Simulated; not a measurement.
Entries from a set of simulations; values are calculated unless marked as measured.

Sc2NF2 monolayer: phonons and vibrational spectra. The cell holds 5 atoms: 1 N, 2 Sc and 2 F. Cell: a = 3.120 Å, b = 3.120 Å, c = 33.200 Å, α = 90.0°, β = 90.0°, γ = 120.0°. Vacuum lies along c. The calculation used DFT LDA, scalar-relativistic, plane waves, PAW, with cutoff 420 eV, 20×20×1 k-mesh, 4×4×1 q-mesh, Methfessel-Paxton occupations, smearing width 0.15 eV in one of its runs. The space group after relaxation (within 0.01 Å) is P-3m1. The area per atom is 1.69 Å², the electronic character is no gap on this mesh and the highest optical mode at the zone centre (no LO-TO term) is 591 cm⁻¹. The lowest optical zone-centre mode is 182 cm⁻¹, the lowest mode on the q mesh (acoustic modes at Γ apart) is 109 cm⁻¹ and the highest frequency on the path or at a solved wavevector is 592 cm⁻¹. The zero-point energy per atom is 62.2 meV. The heat capacity at 300 K is 19.9 J/(mol atoms K). The vibrational entropy at 300 K is 18.0 J/(mol atoms K). The imaginary modes on the 4×4×1 q mesh are none. It took 5 runs, 20 min in all on 8 threads of Arm Neoverse V1, shared host (the runs of this entry). The structure is a minimum as far as tested: no mode is imaginary at the 4 irreducible wavevectors of the 4×4×1 mesh, and the softest away from the acoustic zeros lies at 109 cm⁻¹. The optical modes at Γ span 182 to 591 cm⁻¹. Values taken over the cell's volume include its vacuum. The program's warnings: symmetry narrowed by fft grid. With no gap, or one that is small against the smearing, the frequencies hang on the k mesh and the smearing, most of all near Kohn anomalies. The phonon runs are without spin polarisation, although the cell has an odd electron count. In a sheet or slab the interpolated bending branch near Γ is rough, since the rotational sum rule isn't imposed. The starting cell was built on a prototype and not taken from a measurement. These are harmonic frequencies at zero temperature: anharmonic shifts, linewidths and thermal expansion are left out.

```xyz
5
Lattice="3.1204 0.0000 0.0000 -1.5602 2.7024 0.0000 0.0000 0.0000 33.2000" Properties=species:S:1:pos:R:3
N     0.0000    0.0000   10.0000
Sc    0.0000    1.8016   11.2087
Sc    1.5602    0.9008    8.7913
F     1.5602    0.9008   12.3699
F     0.0000    1.8016    7.6301
```

[Logs are printed without paths, hosts, clocks, repeated set-up lines and the standing remarks that a program may print on its own settings, such as how far it seeks lower states.]

[Hosts, paths, dates, database ids (printed as entryN), source tags and the programs' standing remarks are cut or masked in the printed files.]
